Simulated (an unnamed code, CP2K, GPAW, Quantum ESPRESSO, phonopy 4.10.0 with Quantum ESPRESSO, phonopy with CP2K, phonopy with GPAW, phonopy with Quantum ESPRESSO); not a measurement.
**ZnH2 (P-3m1): frozen phonons in the unit cell**

Aim: the zone-centre modes of ZnH2 (P-3m1) from the forces on displaced atoms, in more than one program.

Program: Quantum ESPRESSO 7.5. Level of theory: DFT LDA, plane waves, GBRV ultrasoft pseudopotentials (first level). Results are calculated unless marked as measured.

The structure was built from a prototype and need not be the compound's stable phase.

## Step 1: The structure

The structure is trigonal, space group P-3m1 (No. 164). Conventional cell: a = 3.103 Å, b = 3.103 Å, c = 5.027 Å, α = 90.00°, β = 90.00°, γ = 120.00°. Zn has 6 H at 2.19 Å nearest. Nearest to H lie 3 Zn at 2.19 Å. Farther neighbours are not listed.

As a file:

```cif
data_structure
_symmetry_space_group_name_H-M 'P 1'
_symmetry_Int_Tables_number 1
_cell_length_a 3.1030
_cell_length_b 3.1030
_cell_length_c 5.0269
_cell_angle_alpha 90.000
_cell_angle_beta 90.000
_cell_angle_gamma 120.000
_cell_volume 41.92
loop_
_atom_site_label
_atom_site_type_symbol
_atom_site_fract_x
_atom_site_fract_y
_atom_site_fract_z
_atom_site_occupancy
Zn1 Zn 0.00000 0.00000 0.00000 1
H2 H 0.33333 0.66667 0.25000 1
H3 H 0.66667 0.33333 0.75000 1
```

## Step 2: A first look

A cheap run with smearing and empty bands tells whether the crystal has a gap, which sets the smearing width and the k meshes later on.

This step: DFT LDA, scalar-relativistic, plane waves, PAW; PAW set soft_1 (unnamed code).

input.yaml

```yaml
crystal:
  lattice:
    - [3.103, 0.0, 0.0]
    - [-1.5515, 2.68728, 0.0]
    - [0.0, 0.0, 5.02686]
  atoms:
    - { symbol: Zn, position: [0.0, 0.0, 0.0] }
    - { symbol: H, position: [0.333333, 0.666667, 0.25] }
    - { symbol: H, position: [0.666667, 0.333333, 0.75] }
kpoints:
  mp_grid: { grid: [6, 6, 4] }
hamiltonian:
  xc: lda
  pseudopotentials: { kind: paw, paw: { folder: soft_1 }, xc_functional: pbe }
scf:
  occupations: { method: gaussian, width: 0.1 }
output:
  forces: true
  stress: true
  eigenvalues: true
```

The run is started by

```
> dft run input.yaml --threads 4 --pin off --max-ram 9216MiB --backend cpu --events-out ev --progress --plain --runs-dir out
```

Numbers of over 12 decimals in the logs are rounded to 6 here.

The log of the run:

```text
Warning: the atoms were moved onto the symmetric positions of the space group found under crystal.symmetry.tolerance 1.0e-5 (fractional; no operation is sought that the atoms, as they stand in a round, miss by more than twice it, and no atom is moved by as much as it), and the run uses the moved positions. Before a round's move an operation carried an atom to 3.10e-6 Å from where it should land, the largest such dist [...]
Engine: dft, x86_64-unknown-linux-gnu
Pseudopotentials: kind: paw
Pseudopotential: Zn, paw, valence charge 12, recommended cutoff 420 eV (normal), soft_1/Zn.paw
Pseudopotential: H, paw, valence charge 1, recommended cutoff 420 eV (normal), soft_1/H.paw
Functional definition: SPW92
  exchange = slater_x
  correlation = pw_c
Crystal: 3 atoms, lattice volume = 41.917 Å³
Basis set: ecut = 420 eV, 833 PW (Γ)
Bands: 11, of which v1, the nominal top of the filled ones, is band 7 counted from 1 (6 counted from 0)
[...]
E_core_change = 1.557144  (= ΣΔE_core)
  E_smearing   = -0.000000  (= −TS)
  E_closure    = -0.000000  (closes the sum)
  Σ components = -3275.540968   (vs F -3275.540968, Δ=0.00e0)
--- Forces (eV/Å), atoms counted from 1 ---
  atom   1  Zn    -0.00000000     0.00000000     0.00000000
  atom   2  H     -0.00000000     0.00000000    -1.26774124
  atom   3  H      0.00000000    -0.00000000     1.26774124
  max |Σ_I F_I| component: 6.63e-32 eV/Å
--- Stress (GPa, compression-positive) ---
      -16.470409       0.000000       0.000000
        0.000000     -16.470409       0.000000
        0.000000      -0.000000     -13.496171
  P = ⅓ Tr σ = -15.4790 GPa (-154.790 kbar)
--- Band table (eV; the first three rows and the last of 24) ---
  k-point 0: bands = [... 3 lower, -5.3606, -5.2460, -5.2460, -1.4172, 3.7055, 12.0200, 12.1337, 14.0534]
  k-point 1: bands = [... 3 lower, -5.2929, -5.2464, -5.2464, -2.1241, 5.0913, 11.1697, 12.2429, 14.1312]
  k-point 2: bands = [... 3 lower, -5.2467, -5.2467, -5.1853, -2.7421, 7.1038, 9.4094, 12.3676, 14.2136]
  k-point 23: bands = [... 3 lower, -5.3861, -5.2659, -0.0653, -0.0653, 1.8341, 5.4961, 5.4961, 6.0125]
[key lines of the parts left out:]
SCF converged after 8 iterations
Free energy (F): -3275.540968 eV
Fermi energy:    0.979719 eV
```

The job ended after 0.96 s (4 threads of AMD EPYC 9B45 (Zen 5), shared host; peak memory 0.34 GiB; 1.2 s of CPU time).

Numbers from this step:

```
pressure          : -15.48 GPa
gap on the k-mesh : 1.199 eV
volume per atom   : 13.97 Å³
```

A gap of 1.2 eV opens on this mesh, so the crystal is taken as an insulator; the start stands at -15 GPa.

## Step 3: Relaxing the cell, Quantum ESPRESSO LDA

A level has its own equilibrium cell, which is sought here; levels that aren't relaxed below take the first one's cell. Plane waves with GBRV ultrasoft potentials: the basis doesn't move with the atoms and converges with the cutoff.

This step: DFT LDA, plane waves, GBRV ultrasoft pseudopotentials (Quantum ESPRESSO 7.5).

relax.py

```python
import os
import numpy as np
from ase.io import read, write
from ase.calculators.espresso import Espresso, EspressoProfile
from ase.constraints import FixSymmetry
from ase.optimize import BFGS
from ase.filters import FrechetCellFilter

def calculator(label):
    return Espresso(profile=EspressoProfile(command='mpirun -n 4 pw.x -nk 4', pseudo_dir=os.path.abspath('pseudo')), directory=label,
                    pseudopotentials={'Zn': 'Zn.upf', 'H': 'H.upf'}, kpts=(9, 9, 6),
                    input_data=dict(ecutwfc=61.0, ecutrho=366.0, occupations='smearing', smearing='gaussian', degauss=0.002, conv_thr=1e-10,
                                    mixing_beta=0.7, electron_maxstep=200, tprnfor=True, tstress=True))

atoms = read('POSCAR')
atoms.set_constraint(FixSymmetry(atoms, symprec=1e-3))
atoms.calc = calculator('relax')
opt = BFGS(FrechetCellFilter(atoms), trajectory='relax.traj')
if not opt.run(fmax=0.002, steps=80):
    raise RuntimeError('relaxation not converged')
print('cell', atoms.cell.cellpar().round(4), 'volume per atom', round(atoms.get_volume() / len(atoms), 4))
```

POSCAR

```
Zn H 
 1.0000000000000000
     3.1030000000000002    0.0000000000000000    0.0000000000000000
    -1.5515000000000001    2.6872799999999999    0.0000000000000000
     0.0000000000000000    0.0000000000000000    5.0268600000000001
 Zn  H  
   1   2
Direct
  0.0000000000000000  0.0000000000000000  0.0000000000000000
  0.3333330000000000  0.6666670000000000  0.2500000000000000
  0.6666670000000000  0.3333330000000000  0.7500000000000001
```

The run is started by

```
> python relax.py
```

The log of the run:

```text
[banners, grids, parts of the stress and lines that vanish by symmetry left out]
[clock times left out]
Step          Energy          fmax
BFGS:    0    -6304.824049        1.432070
BFGS:    1    -6304.944936        1.398168
BFGS:    2    -6305.804551        0.777859
BFGS:    3    -6305.894730        0.586183
[...]
BFGS:   18    -6305.993248        0.009074
BFGS:   19    -6305.993339        0.001039
cell [  2.7055   2.7055   4.1279  90.      90.     120.    ] volume per atom 8.7224
```

Hardware: 4 MPI ranks.

Relaxation path:

```csv
step,energy less that of the first step (eV),largest force (eV/Å),volume (Å³)
1,0.0000,1.2570,41.92
2,-0.1209,1.2071,41.12
3,-0.9805,0.4224,34.14
4,-1.0707,0.6471,29.41
5,-1.1181,0.1635,31.15
6,-1.1207,0.1982,30.94
7,-1.1282,0.2518,30.36
8,-1.1375,0.2457,29.77
9,-1.1470,0.1425,29.28
10,-1.1498,0.0473,29.31
11,-1.1502,0.0191,29.42
12,-1.1504,0.0135,29.46
13,-1.1507,0.0035,29.49
14,-1.1516,0.0109,29.47
15,-1.1538,0.0339,29.21
16,-1.1585,0.0639,28.34
17,-1.1630,0.0781,27.03
18,-1.1671,0.0549,26.50
19,-1.1692,0.0000,26.31
20,-1.1693,0.0013,26.17
```

```csv
cell as run,before,after,change
a (Å),3.103,2.706,-12.8 %
b (Å),3.103,2.706,-12.8 %
c (Å),5.027,4.128,-17.9 %
volume (Å³/atom),13.97,8.72,-37.6 %
```

The atoms that moved most (Å, as changes of fractional coordinates times the final cell):

```csv
atom,dx,dy,dz,length
H3,0.000,0.000,0.046,0.046
H2,0.000,0.000,-0.046,0.046
```

Final coordinates:

```
Zn H
1.0
     2.70552    0.00000    0.00000
    -1.35276    2.34305    0.00000
     0.00000    0.00000    4.12788
Zn H
1 2
Direct
  0.00000 0.00000 0.00000
  0.33333 0.66667 0.23877
  0.66667 0.33333 0.76123
```

Numbers from this step:

| Item | Value |
| --- | --- |
| volume per atom | 8.722 Å³ |

The cutoff is raised for this step, since the stress converges more slowly than the forces and a low one would shrink the cell.

## Step 4: Displaced cells, Quantum ESPRESSO LDA (own cell)

At the zone centre all cells move alike, so single atoms of the unit cell are moved, by 0.01 Å along the few directions that symmetry leaves unlike.

forces.py

```python
import os
import numpy as np
from ase.io import read, write
from ase.calculators.espresso import Espresso, EspressoProfile
from glob import glob

def calculator(label):
    return Espresso(profile=EspressoProfile(command='mpirun -n 4 pw.x -nk 4', pseudo_dir=os.path.abspath('pseudo')), directory=label,
                    pseudopotentials={'Zn': 'Zn.upf', 'H': 'H.upf'}, kpts=(9, 9, 6),
                    input_data=dict(ecutwfc=45.0, ecutrho=270.0, occupations='smearing', smearing='gaussian', degauss=0.002, conv_thr=1e-10,
                                    mixing_beta=0.7, electron_maxstep=200, tprnfor=True, tstress=False))

forces = []
for name in sorted(glob('POSCAR-*')):
    atoms = read(name, format='vasp')
    atoms.calc = calculator(name.replace('POSCAR', 'disp'))
    forces.append(atoms.get_forces())
    print(name, 'energy', round(atoms.get_potential_energy(), 6), 'eV  largest force', round(float(abs(forces[-1]).max()), 5), 'eV/A', flush=True)
np.save('forces.npy', np.array(forces))
```

POSCAR

```
Zn H 
 1.0000000000000000
     2.7055165965587036    0.0000000000000000    0.0000000000000000
    -1.3527582982793520    2.3430461029802507    0.0000000000000000
     0.0000000000000000    0.0000000000000000    4.1278768999999995
 Zn  H  
   1   2
Direct
  0.0000000000000000  0.0000000000000000  0.0000000000000000
  0.3333333333333333  0.6666666666666666  0.2387674000000000
  0.6666666666666666  0.3333333333333333  0.7612326000000000
```

displace.py

```python
import phonopy
from phonopy.interface.calculator import read_crystal_structure, write_supercells_with_displacements

cell, info = read_crystal_structure('POSCAR', interface_mode='vasp')
ph = phonopy.Phonopy(cell, supercell_matrix=[1, 1, 1], primitive_matrix='P')
ph.generate_displacements(distance=0.01)
write_supercells_with_displacements('vasp', ph.supercell, ph.supercells_with_displacements)
ph.save('phonopy_disp.yaml')
print(len(ph.supercells_with_displacements), 'displaced supercells of', len(ph.supercell), 'atoms')
```

The run is started by

```
> python displace.py
> python forces.py
```

The log of the run:

```text
POSCAR-001 energy -6305.971106 eV  largest force 0.05392 eV/A
POSCAR-002 energy -6305.971199 eV  largest force 0.03505 eV/A
POSCAR-003 energy -6305.971208 eV  largest force 0.0335 eV/A
```

Hardware: 4 MPI ranks.

The largest force components lie between 0.034 and 0.054 eV/Å. The forces are taken at 45 Ry, well under the cutoff of the relaxation, so they carry a larger basis error.

## Step 5: From forces to phonons, Quantum ESPRESSO LDA (own cell)

Forces over shifts give the constants, symmetry fills in the rest, and the drift of the forces is removed so that the acoustic modes vanish at Γ.

phonons.py

```python
import numpy as np
import phonopy

ph = phonopy.load('phonopy_disp.yaml', produce_fc=False, is_nac=False)
f = np.load('forces.npy')
ph.forces = f - f.mean(axis=1, keepdims=True)
ph.produce_force_constants()
ph.symmetrize_force_constants()
ph.run_qpoints([[0, 0, 0]])
print('THz', np.round(ph.qpoints.frequencies[0], 3))
ph.set_irreps([0, 0, 0], degeneracy_tolerance=0.05)
ph.show_irreps()
```

The run is started by

```
> python phonons.py
```

The log of the run:

```text
THz [-0.     0.     0.    13.06  13.06  28.384 29.98  29.98  34.722]

-------------------------------
  Irreducible representations
-------------------------------
q-point: [0. 0. 0.]
Point group: -3m
Point group at q-point: -3m

Original rotation matrices:

     1         2         3         4         5         6
 --------  --------  --------  --------  --------  --------
  1  0  0  -1  0  0   0 -1  0   0  1  0  -1  1  0   1 -1  0
  0  1  0   0 -1  0   1 -1  0  -1  1  0  -1  0  0   1  0  0
  0  0  1   0  0 -1   0  0  1   0  0 -1   0  0  1   0  0 -1

     7         8         9        10        11        12
 --------  --------  --------  --------  --------  --------
  0  1  0   0 -1  0   1 -1  0  -1  1  0  -1  0  0   1  0  0
  1  0  0  -1  0  0   0 -1  0   0  1  0  -1  1  0   1 -1  0
  0  0 -1   0  0  1   0  0 -1   0  0  1   0  0 -1   0  0  1

Transformation matrix:

 1.000  0.000  0.000
 0.000  1.000  0.000
 0.000  0.000  1.000

Rotation matrices after transformation matrix:

     E         i        C3        S6        C3        S6
 --------  --------  --------  --------  --------  --------
  1  0  0  -1  0  0   0 -1  0   0  1  0  -1  1  0   1 -1  0
  0  1  0   0 -1  0   1 -1  0  -1  1  0  -1  0  0   1  0  0
  0  0  1   0  0 -1   0  0  1   0  0 -1   0  0  1   0  0 -1

    C2'       sgd       C2'       sgd       C2'       sgd
 --------  --------  --------  --------  --------  --------
  0  1  0   0 -1  0   1 -1  0  -1  1  0  -1  0  0   1  0  0
  1  0  0  -1  0  0   0 -1  0   0  1  0  -1  1  0   1 -1  0
  0  0 -1   0  0  1   0  0 -1   0  0  1   0  0 -1   0  0  1

Character table:

  1 (  -0.000): Not found. Try adjusting tolerance value in IRREPS.
    ( 3,   0.0) ( 3, 180.0) ( 0,   0.0) ( 0,   0.0) ( 0,   0.0) ( 0,   0.0)
    ( 1, 180.0) ( 1,   0.0) ( 1, 180.0) ( 1,   0.0) ( 1, 180.0) ( 1,   0.0)

  4 (  13.060): Eu
    ( 2,   0.0) ( 2, 180.0) ( 1, 180.0) ( 1,   0.0) ( 1, 180.0) ( 1,   0.0)
    ( 0,   0.0) ( 0,   0.0) ( 0,   0.0) ( 0,   0.0) ( 0,   0.0) ( 0,   0.0)

  6 (  28.384): A2u
    ( 1,   0.0) ( 1, 180.0) ( 1,   0.0) ( 1, 180.0) ( 1,   0.0) ( 1, 180.0)
    ( 1, 180.0) ( 1,   0.0) ( 1, 180.0) ( 1,   0.0) ( 1, 180.0) ( 1,   0.0)

  7 (  29.980): Eg
    ( 2,   0.0) ( 2,   0.0) ( 1, 180.0) ( 1, 180.0) ( 1, 180.0) ( 1, 180.0)
    ( 0,   0.0) ( 0,   0.0) ( 0,   0.0) ( 0,   0.0) ( 0,   0.0) ( 0,   0.0)

  9 (  34.722): A1g
    ( 1,   0.0) ( 1,   0.0) ( 1,   0.0) ( 1,   0.0) ( 1,   0.0) ( 1,   0.0)
    ( 1,   0.0) ( 1,   0.0) ( 1,   0.0) ( 1,   0.0) ( 1,   0.0) ( 1,   0.0)
```

Numbers from this step:

```yaml
highest_optical_zone_centre_mode_no_lo_to_term: 1158 cm⁻¹
lowest_optical_zone_centre_mode: 435.6 cm⁻¹
```

No LO-TO term; unit eigenvectors of the mass-weighted matrix. Modes at Γ, with each element's share of the kinetic energy:

```csv
mode,frequency (cm⁻¹),Zn %,H %
1,0.0,97,3
2,0.0,97,3
3,0.0,97,3
4,435.6,3,97
5,435.6,3,97
6,946.8,3,97
7,1000.0,0,100
8,1000.0,0,100
9,1158.2,0,100
```

Displacements in mode 4 (435.6 cm⁻¹), the largest set to 1:
```
Zn1  0.00 -0.03  0.00
H2   0.00  1.00  0.00
H3   0.00  1.00  0.00
```

Displacements in mode 9 (1158.2 cm⁻¹), the largest set to 1:
```
Zn1  0.00  0.00  0.00
H2   0.00  0.00  1.00
H3   0.00  0.00 -1.00
```

The lowest optical mode at Γ lies at 436 cm⁻¹.

## Step 6: The level's own cell, GPAW LDA

A level has its own equilibrium cell, which is sought here; levels that aren't relaxed below take the first one's cell. Plane waves don't move with the atoms and converge with the cutoff; the PAW setups add fixed atomic parts.

This step: DFT LDA, scalar-relativistic, plane waves, GPAW PAW setups (GPAW 26.7.0).

relax.py

```python
import os
import numpy as np
from ase.io import read, write
from gpaw import GPAW, PW, FermiDirac
from ase.constraints import FixSymmetry
from ase.optimize import BFGS
from ase.filters import FrechetCellFilter

def calculator(label):
    return GPAW(mode=PW(850), xc='LDA', kpts={'size': (9, 9, 6), 'gamma': True}, occupations=FermiDirac(0.01),
                convergence={'forces': 1e-4, 'density': 1e-7}, maxiter=200, txt=label + '.txt')

atoms = read('POSCAR')
atoms.set_constraint(FixSymmetry(atoms, symprec=1e-3))
atoms.calc = calculator('relax')
opt = BFGS(FrechetCellFilter(atoms), trajectory='relax.traj')
if not opt.run(fmax=0.002, steps=80):
    raise RuntimeError('relaxation not converged')
print('cell', atoms.cell.cellpar().round(4), 'volume per atom', round(atoms.get_volume() / len(atoms), 4))
```

POSCAR is that of step 4.

The run is started by

```
> mpirun -n 4 gpaw python relax.py
```

The log of the run:

```text
[clock times left out]
Step          Energy          fmax
BFGS:    0       -8.205363        0.042797
BFGS:    1       -8.205441        0.038921
BFGS:    2       -8.205751        0.007136
BFGS:    3       -8.205754        0.006843
BFGS:    4       -8.205782        0.001696
cell [  2.6981   2.6981   4.128   90.      90.     120.    ] volume per atom 8.6747
cell [  2.6981   2.6981   4.128   90.      90.     120.    ] volume per atom 8.6747
cell [  2.6981   2.6981   4.128   90.      90.     120.    ] volume per atom 8.6747
cell [  2.6981   2.6981   4.128   90.      90.     120.    ] volume per atom 8.6747
```

The steps of the relaxation:

```csv
step,energy less that of the first step (eV),largest force (eV/Å),volume (Å³)
1,0.0000,0.0304,26.17
2,-0.0001,0.0266,26.15
3,-0.0004,0.0062,26.04
4,-0.0004,0.0058,26.04
5,-0.0004,0.0010,26.02
```

```csv
"conventional cell, symmetrised",before,after,change
a (Å),2.706,2.698,-0.3 %
b (Å),2.706,2.698,-0.3 %
c (Å),4.128,4.128,+0.0 %
volume (Å³/atom),8.72,8.67,-0.5 %
```

The relaxed structure:

```xyz
3
Lattice="2.6981 0.0000 0.0000 -1.3490 2.3366 0.0000 0.0000 0.0000 4.1280" Properties=species:S:1:pos:R:3 pbc="T T T"
Zn    0.0000    0.0000    0.0000
H     0.0000    1.5577    0.9833
H     1.3490    0.7789    3.1447
```

Numbers from this step:

| Quantity | Value |
| --- | --- |
| volume per atom | 8.675 Å³ |

Its volume is 0.5 % below that of the first level. The cutoff is raised for this step, since the stress converges more slowly than the forces and a low one would shrink the cell.

## Step 7: Forces on displaced atoms, GPAW LDA (own cell)

forces.py

```python
import os
import numpy as np
from ase.io import read, write
from gpaw import GPAW, PW, FermiDirac
from glob import glob
from ase.parallel import parprint, world

def calculator(label):
    return GPAW(mode=PW(650), xc='LDA', kpts={'size': (9, 9, 6), 'gamma': True}, occupations=FermiDirac(0.01),
                convergence={'forces': 1e-4, 'density': 1e-7}, maxiter=200, txt=label + '.txt')

forces = []
for name in sorted(glob('POSCAR-*')):
    atoms = read(name, format='vasp')
    atoms.calc = calculator(name.replace('POSCAR', 'disp'))
    forces.append(atoms.get_forces())
    parprint(name, 'energy', round(atoms.get_potential_energy(), 6), 'eV  largest force', round(float(abs(forces[-1]).max()), 5), 'eV/A', flush=True)
if world.rank == 0:
    np.save('forces.npy', np.array(forces))
```

POSCAR

```
Zn H 
 1.0000000000000000
     2.6980546936491447    0.0000000000000000    0.0000000000000000
    -1.3490273718245718    2.3365838910662435    0.0000000000000000
     0.0000000000000000    0.0000000000000000    4.1280279999999996
 Zn  H  
   1   2
Direct
  0.0000000000000000  0.0000000000000000  0.0000000000000000
  0.3333333333333333  0.6666666666666666  0.2382090000000000
  0.6666666666666666  0.3333333333333333  0.7617910000000000
```

displace.py is that of step 4.

The run is started by

```
> python displace.py
> mpirun -n 4 gpaw python forces.py
```

The log of the run:

```text
POSCAR-001 energy -8.203118 eV  largest force 0.05423 eV/A
POSCAR-002 energy -8.203183 eV  largest force 0.03511 eV/A
POSCAR-003 energy -8.203193 eV  largest force 0.03403 eV/A
```

Worked out from the results:

```yaml
net_force_left_over_by_displaced_cell: 0, 0, 0 eV/Å
```

The largest force components lie between 0.034 and 0.054 eV/Å. The forces are taken at 650 eV, well under the cutoff of the relaxation, so they carry a larger basis error.

(Continued in part 2 of 2.)

[Host names and launcher messages were left out of these logs when they were recorded.]

[Logs are printed without paths, hosts, clocks, repeated set-up lines and the standing remarks that a program may print on its own settings, such as how far it seeks lower states.]

[Hosts, paths, dates, database ids (printed as entryN), source tags and the programs' standing remarks are cut or masked in the printed files.]
